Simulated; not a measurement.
## Simulated STM of 2H-CrSTe on Al(111)

What would an STM show on 2H-CrSTe on Al(111) at several biases?

Main program and level: unnamed code; plane-wave DFT, PBE-D3(BJ), built-in PAW, in the first sound run; inputs show where later runs differ.

Most raw output is cut from this account.

### 1. Starting point

The cell holds 25 atoms: 16 Al, 3 Te, 3 Cr and 3 S. Cell: a = 5.828 Å, b = 5.828 Å, c = 30.088 Å, α = 90.0°, β = 90.0°, γ = 120.0°. Vacuum lies along c.

### 2. Relaxing the slab

The structure is relaxed first, because levels and dipoles at a surface follow the positions of the outer atoms.

Contents of input.yaml:

```yaml
crystal:
  lattice:
    - [5.8283509675, 0.0, 0.0]
    - [-2.9141754837, 5.0475, 0.0]
    - [0.0, 0.0, 30.0884168657]
  atoms:
    - { symbol: Al, position: [0.0, 0.0, 0.282500739] }
    - { symbol: Al, position: [0.0, 0.5, 0.282500739] }
    - { symbol: Al, position: [0.5, 0.0, 0.282500739] }
    - { symbol: Al, position: [0.5, 0.5, 0.282500739] }
    - { symbol: Al, position: [0.33333333, 0.16666667, 0.3602139866] }
    - { symbol: Al, position: [0.33333333, 0.66666667, 0.3602139866] }
    - { symbol: Al, position: [0.83333333, 0.16666667, 0.3602139866] }
    - { symbol: Al, position: [0.83333333, 0.66666667, 0.3602139866] }
[... 13 atom lines left out ...]
    - { symbol: Cr, position: [0.16666667, 0.16666666, 0.6752938252] }
    - { symbol: S, position: [0.5, 0.5, 0.717499261] }
    - { symbol: S, position: [0.83333333, 0.16666666, 0.717499261] }
    - { symbol: S, position: [0.16666667, 0.83333333, 0.717499261] }
kpoints:
  mp_grid: { grid: [6, 6, 1] }
hamiltonian:
  xc: pbe
  dispersion: d3bj
scf:
  occupations: { method: fermi_dirac, width: 0.1 }
  convergence: { dr2_threshold: 1.0e-08 }
efield:
  axis: 3
  dipole_correction: true
  ramp_position: 0.97
  ramp_width: 0.06
relax:
  f_tol: 0.015
  max_steps: 90
  constraints: [{ sites: [0, 1, 2, 3, 4, 5, 6, 7] }]
output:
  write_potential: true
  write_density: true
  volumetric_format: npy
```

Launch:

```bash
> dft run input.yaml --threads 4 --pin off --max-ram 12288MiB --backend cpu --events-out ev --progress --plain --runs-dir out
```

Wall time 2.3 min (4 threads of Arm Neoverse V1, shared host); peak memory 2.2 GiB.

This run has no spin polarisation, although Cr can carry a moment.

Relaxation path:

```
step  energy less that of the first step (eV)  largest force component (eV/Å)
   1                                   0.0000                          0.2263
   2                                  -0.1387                          0.1387
   3                                  -0.1612                          0.1730
   4                                  -0.1708                          0.0497
   5                                  -0.1715                          0.0188
   6                                  -0.1715                          0.0051
```

Forces are held to the 3 operations that the run works with; a distortion that breaks them can't arise in this run.

The atoms that moved most (Å):

```
atom      dx      dy      dz  length
Te19   0.000   0.000  -0.345   0.345
Te18   0.000   0.000  -0.344   0.344
 S23   0.000   0.000  -0.331   0.331
Cr21   0.026   0.000  -0.328   0.329
Cr20  -0.014   0.022  -0.328   0.329
Cr22  -0.013  -0.023  -0.328   0.329
 S24   0.000   0.000  -0.308   0.308
 S25   0.000   0.000  -0.307   0.307
```

Numbers from this step:

| Property | Result |
| --- | --- |
| energy at zero smearing | -42386.8291 eV |
| work function, upper face | 5.485 eV |
| work function, lower face | 4.005 eV |
| dipole along the normal | -0.2406 e·Å |
| step between the vacuum levels | 1.480 eV |

The relaxation took 6 steps and lowered the energy by 0.17 eV; the largest force on the free atoms ends at 0.0051 eV/Å.

The work function of the upper face is 5.48 eV.

### 3. Band densities for the images

This step: plane-wave DFT, PBE-D3(BJ), built-in PAW; Tersoff-Hamann images.

In the Tersoff-Hamann model the current follows the density of the states between the Fermi level and the bias, at the tip's place. That density is a faint tail, so the mesh is dense, empty bands are added and converged tightly, and narrow windows give the spectrum.

Contents of input.yaml:

```yaml
crystal:
  lattice:
    - [5.8283509675, 0.0, 0.0]
    - [-2.9141754837, 5.0475, 0.0]
    - [0.0, 0.0, 30.0884168657]
  atoms:
    - { symbol: Al, position: [0.0, 0.0, 0.282500739] }
    - { symbol: Al, position: [0.0, 0.5, 0.282500739] }
    - { symbol: Al, position: [0.5, 0.0, 0.282500739] }
    - { symbol: Al, position: [0.5, 0.5, 0.282500739] }
    - { symbol: Al, position: [0.3333333333, 0.1666666667, 0.3602139866] }
    - { symbol: Al, position: [0.3333333333, 0.6666666667, 0.3602139866] }
    - { symbol: Al, position: [0.8333333333, 0.1666666667, 0.3602139866] }
    - { symbol: Al, position: [0.8333333333, 0.6666666667, 0.3602139866] }
[... 13 atom lines left out ...]
    - { symbol: Cr, position: [0.1622202795, 0.1621215399, 0.6644092108] }
    - { symbol: S, position: [0.5, 0.5, 0.7065102338] }
    - { symbol: S, position: [0.8333333333, 0.1666666667, 0.7072791159] }
    - { symbol: S, position: [0.1666666667, 0.8333333333, 0.7073053615] }
kpoints:
  mp_grid: { grid: [12, 12, 1] }
hamiltonian:
  xc: pbe
  dispersion: d3bj
scf:
  occupations: { method: fermi_dirac, width: 0.05 }
  convergence: { dr2_threshold: 1.0e-09 }
  n_extra_bands: 46
efield:
  axis: 3
  dipole_correction: true
  ramp_position: 0.97
  ramp_width: 0.06
output:
  band_densities:
    - { e_range: [-0.3, 0] }
    - { e_range: [-1.0, 0] }
    - { e_range: [-2.0, 0] }
    - { e_range: [0, 0.3] }
    - { e_range: [0, 1.0] }
    - { e_range: [0, 2.0] }
    - { e_range: [-2.0, -1.8] }
    - { e_range: [-1.8, -1.6] }
    - { e_range: [-1.6, -1.4] }
    - { e_range: [-1.4, -1.2] }
    - { e_range: [-1.2, -1.0] }
    - { e_range: [-1.0, -0.8] }
    - { e_range: [-0.8, -0.6] }
    - { e_range: [-0.6, -0.4] }
    - { e_range: [-0.4, -0.2] }
    - { e_range: [-0.2, 0.0] }
    - { e_range: [0.0, 0.2] }
    - { e_range: [0.2, 0.4] }
    - { e_range: [0.4, 0.6] }
    - { e_range: [0.6, 0.8] }
    - { e_range: [0.8, 1.0] }
    - { e_range: [1.0, 1.2] }
    - { e_range: [1.2, 1.4] }
    - { e_range: [1.4, 1.6] }
    - { e_range: [1.6, 1.8] }
    - { e_range: [1.8, 2.0] }
  band_residual_tolerance: 0.0001
  dos: { projected: true, e_range: [-5, 4] }
  write_potential: true
  write_density: true
  volumetric_format: npy
```

Elapsed: 2.7 min, on 4 threads; peak memory 4.6 GiB; 11 min of CPU time.

Numbers from this step:

```yaml
energy_at_zero_smearing: -42386.7969 eV
work_function_upper_face: 5.483 eV
work_function_lower_face: 4.007 eV
dipole_along_the_normal: -0.2400 e·Å
decay_constant_at_minus_0p3_v: 1.219 Å⁻¹
decay_constant_at_minus_1_v: 1.313 Å⁻¹
decay_constant_at_minus_2_v: 1.342 Å⁻¹
decay_constant_at_plus_0p3_v: 1.166 Å⁻¹
decay_constant_at_plus_1_v: 1.196 Å⁻¹
decay_constant_at_plus_2_v: 1.127 Å⁻¹
step_between_the_vacuum_levels: 1.476 eV
```

Tip height over the top atom over a1 and a2. Constant current at the density 5.970e-05 e/Å^3, sample bias +1 V.

Ten even steps from '_' (2.85 Å) to '@' (3.16 Å):
```
--==**##%%%%##**==--::::--==++++====--::
==**%%@@@@@@%%**==::__....::------::::--
**##@@@@@@@@##++--..____..::::::....::==
**%%@@@@@@%%**==..______..::::::..::--==
##%%@@@@%%##++::..__..::::----::::::--++
**##%%##**++--::..::--======----::::--++
++******==--::::::==++****++==--::::::==
========--::::--==**######**==::......--
------::::::--==**##%%%%##**==::____..::
::::::....::--++##%%%%%%##++--..______::
----::..::--==**##%%%%##**==::____..::--
====--::::--==**######**==::......--====
**==--::::::==++****++==--::::::==++****
**++--::..::--======----::::--++**##%%##
##++::..__..::::----::::::--++##%%@@@@%%
**==..______..::::::....--==**%%@@@@@@%%
++--..____..::::::::..::==**##@@@@@@@@##
==::__....::------::::--==**%%@@@@@@%%**
--::::--==++++====--::--==**##%%%%##**==
::--==++**##****==--::--==++**##****==--
```
Columns: a1 from 0 to 0.95; rows upwards: a2 from 0 to 0.95.

Tip height over the top atom over a1 and a2. Constant current at the density 5.021e-07 e/Å^3, sample bias +1 V.

Ten even steps from '0' (4.979 Å) to '9' (5.038 Å):
```
34567775432223444333
45789875321112222223
57899864210001111223
67999753100001111124
67887642000011111124
56776421001112111124
45554211112222211123
34432111123432110012
33321112244442100012
23221112345432100012
33211122444421000123
43211112343211001234
54211112222211123455
64210011121111245777
64200001111112467887
53100001111124679997
42100011112235789987
32111222222345789875
32223444333345777754
23345665432334566543
```
Columns: a1 from 0 to 0.95; rows upwards: a2 from 0 to 0.95.

Tip height over the top atom over a1 and a2. Constant current at the density 2.839e-04 e/Å^3, sample bias +2 V.

Values in Å, 12 rows by 16 columns, each cell a mean:
```
2.99 3.02 3.04 3.06 3.06 3.04 3.00 2.96 2.94 2.94 2.96 2.99 3.00 3.00 2.99 2.98
3.03 3.06 3.08 3.08 3.06 3.02 2.98 2.93 2.91 2.93 2.95 2.97 2.98 2.98 2.98 2.99
3.04 3.06 3.07 3.07 3.04 2.99 2.95 2.92 2.93 2.95 2.97 2.98 2.98 2.98 2.98 3.00
3.02 3.04 3.04 3.03 3.00 2.97 2.96 2.97 3.00 3.02 3.02 3.01 2.99 2.97 2.97 2.99
2.99 3.00 3.00 2.99 2.98 2.98 3.00 3.03 3.05 3.06 3.04 3.01 2.97 2.94 2.94 2.96
2.97 2.98 2.98 2.98 2.99 3.01 3.04 3.06 3.08 3.07 3.04 2.99 2.94 2.91 2.92 2.94
2.99 2.99 2.98 2.98 2.99 3.02 3.05 3.07 3.06 3.04 3.00 2.96 2.93 2.93 2.95 2.97
3.02 3.00 2.97 2.96 2.98 3.00 3.03 3.04 3.03 3.00 2.98 2.96 2.97 2.99 3.01 3.02
3.03 2.99 2.95 2.93 2.95 2.97 2.99 3.00 2.99 2.98 2.98 2.99 3.02 3.05 3.06 3.05
3.00 2.96 2.92 2.91 2.93 2.96 2.97 2.98 2.98 2.98 3.00 3.03 3.06 3.08 3.07 3.05
2.97 2.94 2.93 2.94 2.97 2.98 2.99 2.98 2.98 2.99 3.01 3.04 3.07 3.07 3.06 3.02
2.96 2.96 2.98 3.00 3.02 3.02 3.01 2.99 2.97 2.98 3.00 3.02 3.04 3.04 3.02 2.99
```
Columns: a1 from 0 to 0.95; rows upwards: a2 from 0 to 0.95.

Tip height over the top atom over a1 and a2. Constant current at the density 3.832e-07 e/Å^3, sample bias -1 V.

Values in Å, 12 rows by 16 columns, each cell a mean:
```
4.998 5.011 5.027 5.038 5.037 5.024 5.003 4.982 4.967 4.970 4.981 4.993 5.001 4.999 4.995 4.992
5.016 5.034 5.047 5.050 5.038 5.015 4.988 4.965 4.955 4.961 4.972 4.984 4.990 4.991 4.992 4.999
5.023 5.039 5.046 5.042 5.022 4.997 4.974 4.960 4.961 4.972 4.984 4.990 4.991 4.990 4.993 5.004
5.011 5.022 5.024 5.016 4.999 4.984 4.977 4.981 4.994 5.005 5.008 5.003 4.992 4.984 4.984 4.994
4.993 5.002 5.003 4.997 4.991 4.990 4.998 5.012 5.026 5.028 5.021 5.004 4.982 4.969 4.968 4.977
4.984 4.991 4.992 4.990 4.993 5.003 5.018 5.034 5.042 5.035 5.017 4.992 4.966 4.955 4.958 4.969
4.996 4.995 4.991 4.989 4.995 5.009 5.024 5.035 5.033 5.019 4.998 4.976 4.961 4.963 4.974 4.987
5.010 5.000 4.987 4.980 4.986 4.998 5.011 5.017 5.012 5.000 4.986 4.978 4.982 4.994 5.007 5.014
5.015 4.994 4.974 4.965 4.970 4.982 4.993 4.998 4.995 4.990 4.989 4.997 5.014 5.029 5.037 5.033
5.003 4.977 4.958 4.954 4.964 4.977 4.986 4.990 4.990 4.994 5.004 5.020 5.040 5.050 5.047 5.033
4.987 4.969 4.963 4.969 4.983 4.992 4.995 4.993 4.991 4.996 5.009 5.025 5.041 5.044 5.034 5.015
4.982 4.980 4.988 5.002 5.012 5.013 5.006 4.994 4.986 4.989 5.000 5.014 5.025 5.023 5.012 4.997
```
Columns: a1 from 0 to 0.95; rows upwards: a2 from 0 to 0.95.

Density over a1 and a2. Constant height 5 Å over the top atom, sample bias +1 V.

Values in units of 1e-7 e/Å³, 12 rows by 16 columns, each cell a mean:
```
5.1 5.2 5.3 5.4 5.4 5.2 5.1 5.0 4.9 4.9 5.0 5.0 5.0 5.0 5.0 5.0
5.2 5.3 5.4 5.5 5.4 5.2 5.0 4.9 4.8 4.8 4.9 4.9 4.9 4.9 4.9 5.0
5.2 5.4 5.4 5.4 5.2 5.1 4.9 4.8 4.8 4.8 4.8 4.9 4.9 4.9 4.9 5.1
5.2 5.2 5.2 5.2 5.0 4.9 4.8 4.8 4.9 4.9 4.9 4.9 4.9 4.9 4.9 5.0
5.0 5.1 5.1 5.0 4.9 4.9 4.9 5.0 5.0 5.0 5.0 4.9 4.8 4.8 4.9 5.0
5.0 5.0 4.9 4.9 4.9 4.9 5.0 5.1 5.1 5.1 5.0 4.9 4.8 4.8 4.9 4.9
5.0 5.0 4.9 4.9 4.9 4.9 5.0 5.1 5.1 5.0 4.9 4.8 4.8 4.9 4.9 5.0
5.1 5.0 4.9 4.9 4.8 4.9 4.9 5.0 4.9 4.9 4.9 4.9 5.0 5.1 5.2 5.2
5.2 5.0 4.9 4.8 4.8 4.8 4.9 4.9 4.9 4.9 4.9 5.0 5.2 5.3 5.4 5.3
5.1 5.0 4.8 4.8 4.8 4.8 4.9 4.9 4.9 5.0 5.1 5.2 5.4 5.5 5.5 5.3
5.0 4.9 4.9 4.9 4.9 5.0 5.0 5.0 5.0 5.0 5.1 5.3 5.4 5.4 5.4 5.2
5.0 5.0 5.0 5.1 5.2 5.1 5.1 5.0 5.0 5.0 5.1 5.2 5.3 5.2 5.2 5.1
```
Columns: a1 from 0 to 0.95; rows upwards: a2 from 0 to 0.95.

Table of local density of states 4 A over the top atom by energy, zero at the Fermi level; values in e/(Å³ eV):

```
energy (eV)  mean over the cell  over S (atom 23)  over Cr (atom 20)
      -1.90              1.3e-6            2.9e-6             7.2e-7
      -1.70              2.3e-6            3.5e-6             1.9e-6
      -1.50              6.2e-7            8.5e-7             4.2e-7
      -1.30              1.5e-6            1.8e-6             1.3e-6
      -1.10              5.8e-7            7.1e-7             5.1e-7
      -0.90              1.7e-6            2.3e-6             5.0e-7
      -0.70              3.4e-6            6.1e-6             1.5e-6
      -0.50              3.8e-6            5.4e-6             2.5e-6
      -0.30              4.6e-6            5.8e-6             3.7e-6
      -0.10              1.3e-5            1.5e-5             1.1e-5
       0.10              1.5e-5            1.6e-5             1.4e-5
       0.30              1.7e-6            2.3e-6             1.3e-6
       0.50              2.8e-6            2.3e-6             2.2e-6
       0.70              3.9e-6            4.6e-6             3.3e-6
       0.90              4.6e-6            5.3e-6             4.1e-6
       1.10              2.0e-6            3.0e-6             1.6e-6
       1.30              3.6e-5            3.8e-5             3.4e-5
       1.50              3.9e-5            4.2e-5             3.7e-5
       1.70              3.4e-5            3.6e-5             3.3e-5
       1.90              1.2e-5            1.3e-5             1.2e-5
```

States from -2 to 0 eV. Planar mean of the window's density against height over the top atom:

```
height over the top atom (Å)  planar mean of the window's density (e/Å³)
                        1.50                                     0.00604
                        1.75                                     0.00302
                        2.00                                     0.00151
                        2.25                                      7.5e-4
                        2.50                                      3.8e-4
                        2.75                                      1.9e-4
                        3.00                                      9.7e-5
                        3.25                                      4.9e-5
                        3.50                                      2.5e-5
                        3.75                                      1.3e-5
                        4.00                                      6.5e-6
                        4.25                                      3.3e-6
                        4.50                                      1.7e-6
                        4.75                                      8.8e-7
                        5.00                                      4.5e-7
                        5.25                                      2.3e-7
                        5.50                                      1.2e-7
                        5.75                                      6.3e-8
                        6.00                                      3.3e-8
                        6.25                                      1.7e-8
                        6.50                                      9.1e-9
                        6.75                                      4.8e-9
                        7.00                                      2.6e-9
```

Projected DOS per atom over height of the atomic layer and energy from the Fermi level. Layers: Al4 Al4 Al4 Al4 Te3 Cr3 S3 from below.

Values in states/eV, 22 rows by 7 columns, each cell a mean:
```
0.60 0.50 0.49 0.54 0.12 0.14 0.05
0.50 0.48 0.48 0.44 0.14 0.13 0.06
0.52 0.44 0.43 0.47 0.19 0.20 0.09
0.50 0.39 0.38 0.41 0.50 0.45 0.21
0.50 0.41 0.40 0.43 0.90 1.22 0.69
0.58 0.43 0.41 0.49 0.50 1.56 0.98
0.54 0.45 0.44 0.45 0.41 1.75 0.78
0.56 0.46 0.44 0.50 0.46 1.31 0.27
0.47 0.38 0.38 0.42 0.68 3.13 0.26
0.40 0.36 0.33 0.40 0.18 1.95 0.23
0.49 0.37 0.36 0.48 0.11 0.87 0.30
0.43 0.33 0.34 0.37 0.24 2.52 0.59
0.53 0.45 0.45 0.53 0.38 1.06 0.10
0.42 0.30 0.31 0.35 0.88 1.22 0.26
0.39 0.35 0.36 0.34 0.81 0.85 0.52
0.41 0.37 0.35 0.40 0.68 0.60 0.59
0.40 0.35 0.33 0.38 0.49 1.25 1.32
0.36 0.35 0.35 0.34 0.58 1.22 1.65
0.40 0.35 0.34 0.35 0.48 0.54 1.08
0.33 0.34 0.33 0.28 0.62 0.41 0.73
0.33 0.30 0.31 0.30 0.80 0.49 1.05
0.36 0.35 0.35 0.36 0.84 0.66 1.45
```
Columns: height of the atomic layer (Å) from 8.5 to 21.3 (not evenly spaced); rows upwards: energy from the Fermi level (eV) from -4.97 to 3.92.

Band density in the ca plane at fractional y = 0.500, with atoms of Al and Te and Cr and S within 0.2 Å of it.

Ten steps, logarithmic in the rise over the least value, from '0' (0.00 Å⁻³) to '9' (0.34 Å⁻³), each cell a mean:
```
22222222222112332100023356331000000000000000
22222222222222321100135798752100000000000000
22222222222222221100136899863100000000000000
22222222222222211000124687642100000000000000
22222222222222211000011354222100000000000000
22222222222222210011001122222221000000000000
22122222222212210110001111232442100000000000
21112222222111110110011001321443100000000000
21112222222111110110011001222443100000000000
22222222222222210011111001222332100000000000
22222222222222210001000000011111000000000000
22222222222222211000000000000000000000000000
22222222222222211100000000000000000000000000
22222222222222221100000000000000000000000000
22222222222112322100000111000000000000000000
22212222222112332100001122110000000000000000
```
Columns run along c (16.0 Å, from fractional 0.37 to 0.90 of the cell), rows up along a (5.8 Å). Atoms in or near the plane, at fractional coordinates: Al at (0.51, 0.00), Al at (0.51, 0.50), Te at (0.61, 0.50), Cr at (0.66, 0.84), S at (0.71, 0.50).

Band density in the ca plane at fractional y = 0.500, with atoms of Al and Te and Cr and S within 0.2 Å of it.

Values in Å⁻³, 9 rows by 16 columns, each cell a mean:
```
0.0 0.0 0.0 0.0 0.0 0.0 0.0 0.0 0.0 0.0 0.1 0.5 0.1 0.0 0.0 0.0
0.0 0.0 0.0 0.0 0.0 0.0 0.0 0.0 0.0 0.0 0.3 1.2 0.1 0.0 0.0 0.0
0.0 0.0 0.0 0.0 0.0 0.0 0.0 0.0 0.0 0.0 0.0 0.2 0.0 0.0 0.0 0.0
0.0 0.0 0.0 0.0 0.0 0.0 0.0 0.0 0.0 0.0 0.0 0.0 0.1 0.1 0.0 0.0
0.0 0.0 0.0 0.0 0.0 0.0 0.0 0.0 0.0 0.0 0.0 0.0 0.0 0.1 0.0 0.0
0.0 0.0 0.0 0.0 0.0 0.0 0.0 0.0 0.0 0.0 0.0 0.0 0.0 0.0 0.0 0.0
0.0 0.0 0.0 0.0 0.0 0.0 0.0 0.0 0.0 0.0 0.0 0.0 0.0 0.0 0.0 0.0
0.0 0.0 0.0 0.0 0.0 0.0 0.0 0.0 0.0 0.0 0.0 0.0 0.0 0.0 0.0 0.0
0.0 0.0 0.0 0.0 0.0 0.0 0.0 0.0 0.0 0.0 0.0 0.1 0.0 0.0 0.0 0.0
```
Columns run along c (16.0 Å, from fractional 0.29 to 0.82 of the cell), rows up along a (5.8 Å). Atoms in or near the plane, at fractional coordinates: Al at (0.51, 0.00), Al at (0.51, 0.50), Te at (0.61, 0.50), Cr at (0.66, 0.84), S at (0.71, 0.50).

Band density in the ca plane at fractional y = 0.500, with atoms of Al and Te and Cr and S within 0.2 Å of it.

Values in Å⁻³, 9 rows by 16 columns, each cell a mean:
```
0.0 0.1 0.0 0.0 0.1 0.1 0.0 0.1 0.0 0.0 0.2 0.8 0.1 0.0 0.0 0.0
0.0 0.0 0.1 0.0 0.1 0.0 0.1 0.0 0.0 0.0 0.4 1.9 0.2 0.0 0.0 0.0
0.0 0.0 0.1 0.1 0.1 0.0 0.1 0.0 0.0 0.0 0.2 0.3 0.1 0.0 0.0 0.0
0.0 0.1 0.0 0.0 0.0 0.0 0.0 0.0 0.0 0.1 0.1 0.0 0.1 0.1 0.0 0.0
0.0 0.1 0.0 0.0 0.0 0.1 0.0 0.0 0.1 0.0 0.0 0.0 0.1 0.2 0.0 0.0
0.0 0.1 0.0 0.0 0.0 0.0 0.0 0.0 0.0 0.1 0.1 0.0 0.0 0.1 0.0 0.0
0.0 0.0 0.1 0.1 0.1 0.0 0.1 0.0 0.0 0.0 0.0 0.0 0.0 0.0 0.0 0.0
0.0 0.1 0.0 0.0 0.1 0.0 0.1 0.1 0.0 0.0 0.0 0.0 0.0 0.0 0.0 0.0
0.0 0.1 0.0 0.0 0.0 0.1 0.0 0.1 0.0 0.0 0.0 0.1 0.0 0.0 0.0 0.0
```
Columns run along c (16.0 Å, from fractional 0.29 to 0.82 of the cell), rows up along a (5.8 Å). Atoms in or near the plane, at fractional coordinates: Al at (0.51, 0.00), Al at (0.51, 0.50), Te at (0.61, 0.50), Cr at (0.66, 0.84), S at (0.71, 0.50).

By hand: a state at energy E under a flat barrier decays with κ = 0.512 √(barrier in eV) Å⁻¹. For the window at +0.3 V the mean barrier is 5.48 − (+0.15) = 5.33 eV, so κ = 1.18 Å⁻¹ for states at the zone centre; the fit gives 1.17 Å⁻¹. The two agree.

Over the biases and setpoints the corrugation runs from 0.027 to 0.56 Å.

[end of part 1 of 2]

[Logs are printed without paths, hosts, clocks, repeated set-up lines and the standing remarks that a program may print on its own settings, such as how far it seeks lower states.]

[Hosts, paths, dates, database ids (printed as entryN), source tags and the programs' standing remarks are cut or masked in the printed files.]
